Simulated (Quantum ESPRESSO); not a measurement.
## GeBr2 (invented, CdI2 type): deformation potentials from strained cells

Wanted: volume and shear deformation potentials of GeBr2 (invented, CdI2 type), with elastic constants from the same runs. The cell was relaxed beforehand at this level; its volume lies 1.1 % over that of the starting entry.

Calculated with Quantum ESPRESSO 7.5; DFT LDA, scalar-relativistic, plane waves, PseudoDojo norm-conserving pseudopotentials.

### Step 1. The starting structure

Symmetry: P-3m1, No. 164, trigonal system. Conventional cell: a = 3.916 Å, b = 3.916 Å, c = 6.113 Å, α = 90.00°, β = 90.00°, γ = 120.00°. Ge has 6 Br at 2.77 Å nearest. Nearest to Br lie 3 Ge at 2.77 Å. Farther neighbours and most contacts between anions are not listed.

### Step 2. Ground state

The self-consistent density of the unstrained cell, on which its band runs build.

File scf.in:

```
&CONTROL
  calculation = 'scf'
  prefix      = 'x'
  outdir      = './tmp'
  pseudo_dir  = './pseudo'
  tprnfor     = .true.
  tstress     = .true.
/
&SYSTEM
  ibrav       = 0
  nat         = 3
  ntyp        = 2
  ecutwfc     = 78.0
  occupations = 'fixed'
  nbnd        = 16
/
&ELECTRONS
  conv_thr         = 1.0d-12
  mixing_beta      = 0.7
  electron_maxstep = 100
/
ATOMIC_SPECIES
 Ge     72.6300  Ge.upf
 Br     79.9040  Br.upf
CELL_PARAMETERS angstrom
     3.915731588    0.000000000    0.000000000
    -1.957865794    3.391123029    0.000000000
     0.000000000    0.000000000    6.112872137
ATOMIC_POSITIONS crystal
 Ge     0.000000000   0.000000000   0.000000000
 Br     0.333333333   0.666666667   0.261460147
 Br     0.666666667   0.333333333   0.738539853
K_POINTS automatic
 9 9 4 0 0 0
```

Command:

```console
OMP_NUM_THREADS=1 mpirun -n 4 pw.x -nk 4 -in scf.in > scf.out
```

The program printed:

```text
Program PWSCF v.7.5

     This program is part of the open-source Quantum ESPRESSO suite
     for quantum simulation of materials; please cite
         "P. Giannozzi et al., J. Phys.:Condens. Matter 21 395502 (2009);
         "P. Giannozzi et al., J. Phys.:Condens. Matter 29 465901 (2017);
         "P. Giannozzi et al., J. Chem. Phys. 152 154105 (2020);
     in publications or presentations arising from this work. More details at

     Message from routine setup:
[...]
SCF correction compared to forces is large: reduce conv_thr to get better values

     Computing stress (Cartesian axis) and pressure

          total   stress  (Ry/bohr**3)                   (kbar)     P=        0.35
   0.00000360   0.00000000   0.00000000            0.53        0.00        0.00
   0.00000000   0.00000360   0.00000000            0.00        0.53        0.00
   0.00000000   0.00000000   0.00000004            0.00        0.00        0.01

     Writing all to output data dir ./tmp/x.save/ :
     XML data file, charge density, pseudopotentials, collected wavefunctions

   JOB DONE.
[key lines of the parts left out:]
!    total energy              =    -241.72027189 Ry
convergence has been achieved in  12 iterations
```

Elapsed: 24 s, on 4 MPI ranks of Arm Neoverse V2, shared host; peak memory 0.11 GiB.

Numbers from this step:

```
free energy                  : -3288.7718 eV
energy per atom              : -1096.2573 eV
volume per atom              : 27.06 Å³
pressure                     : 0.03567 GPa
gap on the ground-state mesh : 1.853 eV
```

At this level the gap is 1.85 eV on the k-mesh of the self-consistent run, which can miss the band edges.

### Step 3. Curvature at the band edges

Central differences along 13 directions give the curvature at each extremum. Two step lengths are used, which the caption names.

File bands.in:

```
&CONTROL
  verbosity = 'high'
  calculation = 'bands'
  prefix      = 'x'
  outdir      = './tmp'
  pseudo_dir  = './pseudo'
/
&SYSTEM
  nbnd = 23
  ibrav       = 0
  nat         = 3
  ntyp        = 2
  ecutwfc     = 78.0
  occupations = 'fixed'
/
&ELECTRONS
  diago_full_acc = .true.
  diago_thr_init = 1.0d-9
  conv_thr         = 1.0d-12
  mixing_beta      = 0.7
  electron_maxstep = 100
/
ATOMIC_SPECIES
 Ge     72.6300  Ge.upf
 Br     79.9040  Br.upf
CELL_PARAMETERS angstrom
     3.915731588    0.000000000    0.000000000
    -1.957865794    3.391123029    0.000000000
     0.000000000    0.000000000    6.112872137
ATOMIC_POSITIONS crystal
 Ge     0.000000000   0.000000000   0.000000000
 Br     0.333333333   0.666666667   0.261460147
 Br     0.666666667   0.333333333   0.738539853
K_POINTS crystal
 265
   0.000000000  0.000000000 -0.500000000 1
   0.024928322 -0.012464161 -0.500000000 1
   0.000000000  0.021588560 -0.500000000 1
   0.000000000  0.000000000 -0.461084247 1
   0.017626985  0.006451924 -0.500000000 1
   0.017626985 -0.024078910 -0.500000000 1
   0.017626985 -0.008813493 -0.472482407 1
   0.017626985 -0.008813493 -0.527517593 1
      [... 257 more points cut here ...]
```

Command:

```console
OMP_NUM_THREADS=1 mpirun -n 4 pw.x -nk 4 -in bands.in > bands.out
```

The program printed:

```text
[banner, memory and clock lines left out]
Program PWSCF v.7.5

     Atomic positions and unit cell read from directory:
     ./tmp/x.save/

     Message from routine setup:
     using ibrav=0 with symmetry is DISCOURAGED, use correct ibrav instead

     G-vector sticks info

     bravais-lattice index     =            0
     lattice parameter (alat)  =       7.3997  a.u.
     unit-cell volume          =     547.7702 (a.u.)^3
     number of atoms/cell      =            3
     number of atomic types    =            2
     number of electrons       =        28.00
[...]
k = 0.0000 0.0249-0.3203 (  6402 PWs)   bands (ev):

[...]
7.8826  11.9445  12.9835  13.0515  13.7359  14.5632  15.2652

          k = 0.0000 0.0000-0.2954 (  6410 PWs)   bands (ev):

[...]
7.8773  11.9398  13.0465  13.0465  13.6781  14.6018  15.2317

     [... levels at further points cut ...]
          k = 0.3621 0.5486-0.3491 (  6341 PWs)   bands (ev):

   -19.5648 -19.5633 -19.5576 -19.5567 -19.5557  -9.6289  -9.6117  -3.1278
     0.2528   0.3431   0.7997   3.0246   3.0755   4.6121   8.0437   8.0880
     9.0522  12.5783  13.1087  13.8255  14.3383  15.0488  15.1724

     XML data file, pseudopotentials, collected wavefunctions
```

Wall time 80 s (4 MPI ranks); peak memory 0.08 GiB.

This step gave:

```yaml
gap: 1.853 eV
least_direct_gap_at_the_extrema: 1.853 eV
```

Principal masses from central differences at 0.008 and 0.03 1/Å; none where several bands meet, where no mass tensor could be fitted or where the gap at the point is too small for a parabola; 0.04 and 0.08 1/Å away from Γ, extrapolated to zero step, since the plane-wave count jumps with k. Band extrema:

| band | point | k1 | k2 | k3 | valleys in the zone | degeneracy | E - E_VBM (eV) | direct gap there (eV) | m1 (m_e) | m2 (m_e) | m3 (m_e) | DOS mass of one valley (m_e) | conductivity mass (m_e) | non-parabolicity (1/eV) |
| --- | --- | --- | --- | --- | --- | --- | --- | --- | --- | --- | --- | --- | --- | --- |
| conduction | A | 0 | 0 | -0.5 | 1 | 1 | 1.853 | 1.853 | 0.234 | 0.234 | 0.957 | 0.374 | 0.312 | - |
| conduction | (0,0.21,-0.16) | 0 | 0.2133 | -0.1554 | 6 | 1 | 2.453 | 2.505 | 0.228 | 0.487 | 1.16 | 0.504 | 0.41 | - |
| conduction | M | 0 | 0.5 | 0 | 3 | 1 | 2.701 | 3.356 | 0.225 | 0.577 | 52.9 | 1.9 | 0.484 | - |
| valence | A | 0 | 0 | -0.5 | 1 | 1 | 0 | 1.853 | 0.481 | 3.97 | 3.98 | 1.96 | 1.16 | - |
| valence | H | 0.3333 | 0.3333 | -0.5 | 2 | 1 | -0.0516 | 3.383 | 0.535 | 0.799 | 0.799 | 0.699 | 0.686 | - |

The refined gap is 1.853 eV, within a few meV of the value on the ground-state mesh.

### Step 4. Ground state of the strained cell: uniform, +1 %

Uniform scaling of the cell gives the volume potentials and the stiffness against it.

The cell differs from the one that the last finished run ended in (a 3.916 → 3.955 Å, b 3.916 → 3.955 Å, c 6.113 → 6.174 Å).

File relax.in:

```
&CONTROL
  calculation   = 'relax'
  prefix        = 'x'
  outdir        = './tmp'
  pseudo_dir    = './pseudo'
  tprnfor       = .true.
  tstress       = .true.
  forc_conv_thr = 1.5d-04
  etot_conv_thr = 1.0d-06
  nstep         = 40
/
&SYSTEM
  ibrav       = 0
  nat         = 3
  ntyp        = 2
  ecutwfc     = 78.0
  occupations = 'fixed'
  nbnd        = 16
/
&ELECTRONS
  conv_thr         = 1.0d-10
  mixing_beta      = 0.7
  electron_maxstep = 100
/
&IONS
/
ATOMIC_SPECIES
 Ge     72.6300  Ge.upf
 Br     79.9040  Br.upf
CELL_PARAMETERS angstrom
     3.954888904    0.000000000    0.000000000
    -1.977444452    3.425034260    0.000000000
     0.000000000    0.000000000    6.174000858
ATOMIC_POSITIONS crystal
 Ge     0.000000000   0.000000000   0.000000000
 Br     0.333333333   0.666666667   0.261460147
 Br     0.666666667   0.333333333   0.738539853
K_POINTS automatic
 6 6 4 0 0 0
```

Command:

```console
OMP_NUM_THREADS=1 mpirun -n 4 pw.x -nk 4 -in relax.in > relax.out
```

The program printed:

```text
[banner, memory and clock lines left out]
Program PWSCF v.7.5

     Message from routine setup:
     using ibrav=0 with symmetry is DISCOURAGED, use correct ibrav instead

     G-vector sticks info

     bravais-lattice index     =            0
     lattice parameter (alat)  =       7.4737  a.u.
     unit-cell volume          =     564.3681 (a.u.)^3
     number of atoms/cell      =            3
     number of atomic types    =            2
     number of electrons       =        28.00
[...]
bfgs converged in   7 scf cycles and   6 bfgs steps
     (criteria: energy <  1.0E-06 Ry, force <  1.5E-04 Ry/Bohr)

     End of BFGS Geometry Optimization

     Final energy             =    -241.7198860752 Ry

     File ./tmp/x.bfgs deleted, as requested
Begin final coordinates

ATOMIC_POSITIONS (crystal)
[...]
Br               0.3333333330        0.6666666670        0.2566162501
Br               0.6666666670        0.3333333330        0.7433837499
End final coordinates

     XML data file, charge density, pseudopotentials, collected wavefunctions
[key lines of the parts left out:]
!    total energy              =    -241.71988608 Ry
convergence has been achieved in   3 iterations
```

Wall time 55 s (4 MPI ranks); peak memory 0.15 GiB; 3.7 min of CPU time.

Step by step:

| step | energy less that of the first step (eV) | largest force (eV/Å) |
| --- | --- | --- |
| 1 | 0.0000 | 0.1567 |
| 2 | -0.0010 | 0.1399 |
| 3 | -0.0019 | 0.1214 |
| 4 | -0.0030 | 0.0935 |
| 5 | -0.0042 | 0.0516 |
| 6 | -0.0047 | 0.0003 |
| 7 | -0.0047 | 0.0002 |

The atoms that moved most (Å):

| atom | dx | dy | dz | length |
| --- | --- | --- | --- | --- |
| Br3 | 0.000 | 0.000 | 0.030 | 0.030 |
| Br2 | 0.000 | 0.000 | -0.030 | 0.030 |

Final coordinates:

```
Ge Br
1.0
     3.95489    0.00000    0.00000
    -1.97744    3.42503    0.00000
     0.00000    0.00000    6.17400
Ge Br
1 2
Cartesian
  0.0000 0.0000 0.0000
  0.0000 2.2834 1.5843
  1.9774 1.1417 4.5897
```

The relaxation ends 1.6 meV an atom lower, with a largest force of 2.1e-4 eV/Å.

### Step 5. Strained cell: uniform, +1 %

The levels at the band extrema in this cell.

File bands.in:

```
&CONTROL
  verbosity = 'high'
  calculation   = 'bands'
  prefix        = 'x'
  outdir        = './tmp'
  pseudo_dir    = './pseudo'
/
&SYSTEM
  nbnd = 20
  ibrav       = 0
  nat         = 3
  ntyp        = 2
  ecutwfc     = 78.0
  occupations = 'fixed'
/
&ELECTRONS
  diago_full_acc = .true.
  diago_thr_init = 1.0d-9
  conv_thr         = 1.0d-10
  mixing_beta      = 0.7
  electron_maxstep = 100
/
ATOMIC_SPECIES
 Ge     72.6300  Ge.upf
 Br     79.9040  Br.upf
CELL_PARAMETERS angstrom
     3.954888904    0.000000000    0.000000000
    -1.977444452    3.425034260    0.000000000
     0.000000000    0.000000000    6.174000858
ATOMIC_POSITIONS crystal
 Ge     0.000000000   0.000000000   0.000000000
 Br     0.333333333   0.666666667   0.256616250
 Br     0.666666667   0.333333333   0.743383750
K_POINTS crystal
 5
   0.000000000  0.000000000  0.500000000 1
  -0.213278867  0.213278867  0.155357347 1
   0.000000000 -0.213278867  0.155357347 1
  -0.213278867  0.000000000 -0.155357347 1
   0.000000000  0.000000000  0.500000000 1
```

Command:

```console
OMP_NUM_THREADS=1 mpirun -n 4 pw.x -nk 4 -in bands.in > bands.out
```

The program printed:

```text
[banner, memory and clock lines left out]
Program PWSCF v.7.5

     Atomic positions and unit cell read from directory:
     ./tmp/x.save/

     Message from routine setup:
     using ibrav=0 with symmetry is DISCOURAGED, use correct ibrav instead

     G-vector sticks info

     bravais-lattice index     =            0
     lattice parameter (alat)  =       7.4737  a.u.
     unit-cell volume          =     564.3681 (a.u.)^3
     number of atoms/cell      =            3
     number of atomic types    =            2
     number of electrons       =        28.00
[...]
7.9095  10.8348  12.6133  13.3152

          k = 0.0000-0.2463 0.0995 (  6584 PWs)   bands (ev):

[...]
7.9095  10.8348  12.6133  13.3152

          k =-0.2133-0.1231-0.0995 (  6584 PWs)   bands (ev):

[...]
7.9095  10.8348  12.6133  13.3152

     [... levels at further points cut ...]
          k = 0.0000 0.0000 0.3203 (  6512 PWs)   bands (ev):

   -19.9223 -19.9223 -19.9221 -19.9188 -19.9188 -10.6378 -10.2497  -2.6422
     1.5661   2.4859   2.4859   2.7665   2.7665   4.2185   6.1458   7.4877
     7.4877  11.7060  12.6821  12.6821

     XML data file, pseudopotentials, collected wavefunctions
```

Elapsed: 2.7 s, on 4 MPI ranks; peak memory 0.15 GiB; 11 s of CPU time.

From the highest filled level of the list; bands 1 to 14 are filled. Levels at the listed points:

| k1 | k2 | k3 | band 12 (eV) | band 13 (eV) | band 14 (eV) | band 15 (eV) | band 16 (eV) | band 17 (eV) |
| --- | --- | --- | --- | --- | --- | --- | --- | --- |
| 0 | 0 | 0.5 | -1.461 | -1.461 | -0.0092 | 1.918 | 3.26 | 3.26 |
| -0.2133 | 0.2133 | 0.1554 | -1.355 | -1.289 | 0 | 2.545 | 3.655 | 3.682 |
| 0 | -0.2133 | 0.1554 | -1.355 | -1.289 | 0 | 2.545 | 3.655 | 3.682 |
| -0.2133 | 0 | -0.1554 | -1.355 | -1.289 | 0 | 2.545 | 3.655 | 3.682 |
| 0 | 0 | 0.5 | -1.461 | -1.461 | -0.0092 | 1.918 | 3.26 | 3.26 |

### Step 6. Ground state of the strained cell: uniform, -1 %

The opposite sign, so that central differences cancel the even orders.

The cell differs from the one that the last finished run ended in (a 3.955 → 3.877 Å, b 3.955 → 3.877 Å, c 6.174 → 6.052 Å).

Edit relax.in of step 4 so:

```diff
@@ -30,5 +30,5 @@
 CELL_PARAMETERS angstrom
-     3.954888904    0.000000000    0.000000000
-    -1.977444452    3.425034260    0.000000000
-     0.000000000    0.000000000    6.174000858
+     3.876574272    0.000000000    0.000000000
+    -1.938287136    3.357211799    0.000000000
+     0.000000000    0.000000000    6.051743416
 ATOMIC_POSITIONS crystal
```

Command:

```console
OMP_NUM_THREADS=1 mpirun -n 4 pw.x -nk 4 -in relax.in > relax.out
```

The program printed:

```text
[banner, memory and clock lines left out]
Program PWSCF v.7.5

     Message from routine setup:
     using ibrav=0 with symmetry is DISCOURAGED, use correct ibrav instead

     G-vector sticks info

     bravais-lattice index     =            0
     lattice parameter (alat)  =       7.3257  a.u.
     unit-cell volume          =     531.5008 (a.u.)^3
     number of atoms/cell      =            3
     number of atomic types    =            2
     number of electrons       =        28.00
[...]
bfgs converged in   7 scf cycles and   6 bfgs steps
     (criteria: energy <  1.0E-06 Ry, force <  1.5E-04 Ry/Bohr)

     End of BFGS Geometry Optimization

     Final energy             =    -241.7197519100 Ry

     File ./tmp/x.bfgs deleted, as requested
Begin final coordinates

ATOMIC_POSITIONS (crystal)
[...]
Br               0.3333333330        0.6666666670        0.2662246139
Br               0.6666666670        0.3333333330        0.7337753861
End final coordinates

     XML data file, charge density, pseudopotentials, collected wavefunctions
[key lines of the parts left out:]
!    total energy              =    -241.71975191 Ry
convergence has been achieved in   3 iterations
```

The job ended after 54 s (4 MPI ranks; peak memory 0.15 GiB).

Relaxation path:

| step | energy less that of the first step (eV) | largest force (eV/Å) |
| --- | --- | --- |
| 1 | 0.0000 | 0.1758 |
| 2 | -0.0012 | 0.1537 |
| 3 | -0.0023 | 0.1293 |
| 4 | -0.0036 | 0.0929 |
| 5 | -0.0048 | 0.0384 |
| 6 | -0.0051 | 0.0001 |
| 7 | -0.0051 | 0.0001 |

The atoms that moved most (Å):

| atom | dx | dy | dz | length |
| --- | --- | --- | --- | --- |
| Br2 | 0.000 | 0.000 | 0.029 | 0.029 |
| Br3 | 0.000 | 0.000 | -0.029 | 0.029 |

Final coordinates:

```
CELL_PARAMETERS angstrom
3.87657 0.00000 0.00000
-1.93829 3.35721 0.00000
0.00000 0.00000 6.05174
ATOMIC_POSITIONS crystal
Ge 0.00000 0.00000 0.00000
Br 0.33333 0.66667 0.26622
Br 0.66667 0.33333 0.73378
```

The relaxation ends 1.7 meV an atom lower, with a largest force of 7.8e-5 eV/Å.

### Step 7. Strained cell: uniform, -1 %

Edit bands.in of step 5 so:

```diff
@@ -26,9 +26,9 @@
 CELL_PARAMETERS angstrom
-     3.954888904    0.000000000    0.000000000
-    -1.977444452    3.425034260    0.000000000
-     0.000000000    0.000000000    6.174000858
+     3.876574272    0.000000000    0.000000000
+    -1.938287136    3.357211799    0.000000000
+     0.000000000    0.000000000    6.051743416
 ATOMIC_POSITIONS crystal
  Ge     0.000000000   0.000000000   0.000000000
- Br     0.333333333   0.666666667   0.256616250
- Br     0.666666667   0.333333333   0.743383750
+ Br     0.333333333   0.666666667   0.266224614
+ Br     0.666666667   0.333333333   0.733775386
 K_POINTS crystal
```

Command:

```console
OMP_NUM_THREADS=1 mpirun -n 4 pw.x -nk 4 -in bands.in > bands.out
```

The program printed:

```text
[banner, memory and clock lines left out]
Program PWSCF v.7.5

     Atomic positions and unit cell read from directory:
     ./tmp/x.save/

     Message from routine setup:
     using ibrav=0 with symmetry is DISCOURAGED, use correct ibrav instead

     G-vector sticks info

     bravais-lattice index     =            0
     lattice parameter (alat)  =       7.3257  a.u.
     unit-cell volume          =     531.5008 (a.u.)^3
     number of atoms/cell      =            3
     number of atomic types    =            2
     number of electrons       =        28.00
[...]
8.6657  11.4042  13.4174  14.1595

          k = 0.0000-0.2463 0.0995 (  6173 PWs)   bands (ev):

[...]
8.6657  11.4042  13.4174  14.1595

          k =-0.2133-0.1231-0.0995 (  6173 PWs)   bands (ev):

[...]
8.6657  11.4042  13.4174  14.1595

     [... levels at further points cut ...]
          k = 0.0000 0.0000 0.3203 (  6188 PWs)   bands (ev):

   -19.1898 -19.1898 -19.1850 -19.1829 -19.1829 -10.0616  -9.7643  -2.0247
     1.9306   3.1917   3.1917   3.5298   3.5298   5.2043   6.9794   8.2772
     8.2772  12.1681  13.4095  13.4095

     XML data file, pseudopotentials, collected wavefunctions
```

It took 2.7 s on 4 MPI ranks; peak memory 0.15 GiB; 10 s of CPU time.

From the highest filled level of the list; bands 1 to 14 are filled. Levels at the listed points:

| k1 | k2 | k3 | band 12 (eV) | band 13 (eV) | band 14 (eV) | band 15 (eV) | band 16 (eV) | band 17 (eV) |
| --- | --- | --- | --- | --- | --- | --- | --- | --- |
| 0 | 0 | 0.5 | -1.675 | -1.675 | 0 | 1.775 | 3.073 | 3.073 |
| -0.2133 | 0.2133 | 0.1554 | -1.593 | -1.552 | -0.1154 | 2.344 | 3.453 | 3.461 |
| 0 | -0.2133 | 0.1554 | -1.593 | -1.552 | -0.1154 | 2.344 | 3.453 | 3.461 |
| -0.2133 | 0 | -0.1554 | -1.593 | -1.552 | -0.1154 | 2.344 | 3.453 | 3.461 |
| 0 | 0 | 0.5 | -1.675 | -1.675 | 0 | 1.775 | 3.073 | 3.073 |

[end of part 1 of 3]

[Launcher and loader lines and one remark on files are left out of these logs.]

[Logs are printed without paths, hosts, clocks, repeated set-up lines and the standing remarks that a program may print on its own settings, such as how far it seeks lower states.]

[Hosts, paths, dates, database ids (printed as entryN), source tags and the programs' standing remarks are cut or masked in the printed files.]
